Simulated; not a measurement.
Entries from a set of simulations; values are calculated unless marked as measured.

```
! title: Simulated STM of Cu(111)-(√3×√3)R30°-H, hcp site
! method: plane-wave DFT, PBE, built-in PAW; Tersoff-Hamann images (and 1 further level or step)
! program: unnamed code
! settings of one run: cutoff 600 eV, 18×18×1 k-mesh, Fermi-Dirac occupations, smearing width 0.05 eV, surface Cu(111)-(√3×√3)R30°-H, hcp site, biases (-0.3, -1, -2, 0.3, 1, 2) V, heights (3, 5) Å, PAW set soft 2
! cost: 4 runs, 6.8 min in all on 4 threads of AMD EPYC 9R14 (Zen 4), shared host (the runs of this entry)
! notes: The program’s warnings: published levels not confirmed and xc potential rough in thin density. The in-plane cell was held at the value typed in, not relaxed.
! work function: 4.78 eV
! filled states, sample bias -0.3 V, setpoint the mean density at 3 Å: corrugation 0.15 Å, highest over H
! filled states, sample bias -0.3 V, setpoint the mean density at 5 Å: corrugation 0.053 Å, highest over H
! filled states, sample bias -1 V, setpoint the mean density at 3 Å: corrugation 0.20 Å, highest over H
! filled states, sample bias -1 V, setpoint the mean density at 5 Å: corrugation 0.069 Å, highest over H
! filled states, sample bias -2 V, setpoint the mean density at 3 Å: corrugation 0.16 Å, highest over H
! filled states, sample bias -2 V, setpoint the mean density at 5 Å: corrugation 0.055 Å, highest over H
! empty states, sample bias +0.3 V, setpoint the mean density at 3 Å: corrugation 0.017 Å, highest 1.5 Å off the nearest upper atom (Cu)
! empty states, sample bias +0.3 V, setpoint the mean density at 5 Å: corrugation 0.026 Å, highest 1.5 Å off the nearest upper atom (Cu)
! empty states, sample bias +1 V, setpoint the mean density at 3 Å: corrugation 0.018 Å, highest 1.5 Å off the nearest upper atom (Cu)
! empty states, sample bias +1 V, setpoint the mean density at 5 Å: corrugation 0.019 Å, highest 1.5 Å off the nearest upper atom (Cu)
! empty states, sample bias +2 V, setpoint the mean density at 3 Å: corrugation 0.091 Å, highest 1.5 Å off the nearest upper atom (Cu)
! empty states, sample bias +2 V, setpoint the mean density at 5 Å: corrugation 0.043 Å, highest 1.5 Å off the nearest upper atom (Cu)
CELL_PARAMETERS angstrom
4.42133 0.00000 0.00000
2.21066 3.82898 0.00000
0.00000 0.00000 24.02157
ATOMIC_POSITIONS crystal
Cu 0.00000 0.00000 0.35385
Cu 0.33333 0.33333 0.35385
Cu 0.66667 0.66667 0.35385
Cu 0.00000 0.66667 0.44061
Cu 0.33333 0.00000 0.44061
Cu 0.66667 0.33333 0.44061
Cu 0.00000 0.33333 0.52878
Cu 0.33333 0.66667 0.52878
Cu 0.66667 0.00000 0.52578
Cu 0.99561 0.00000 0.61564
Cu 0.33772 0.32894 0.61564
Cu 0.66667 0.67106 0.61564
H 0.66667 0.00000 0.65515
```

[Logs are printed without paths, hosts, clocks, repeated set-up lines and the standing remarks that a program may print on its own settings, such as how far it seeks lower states.]

[Hosts, paths, dates, database ids (printed as entryN), source tags and the programs' standing remarks are cut or masked in the printed files.]
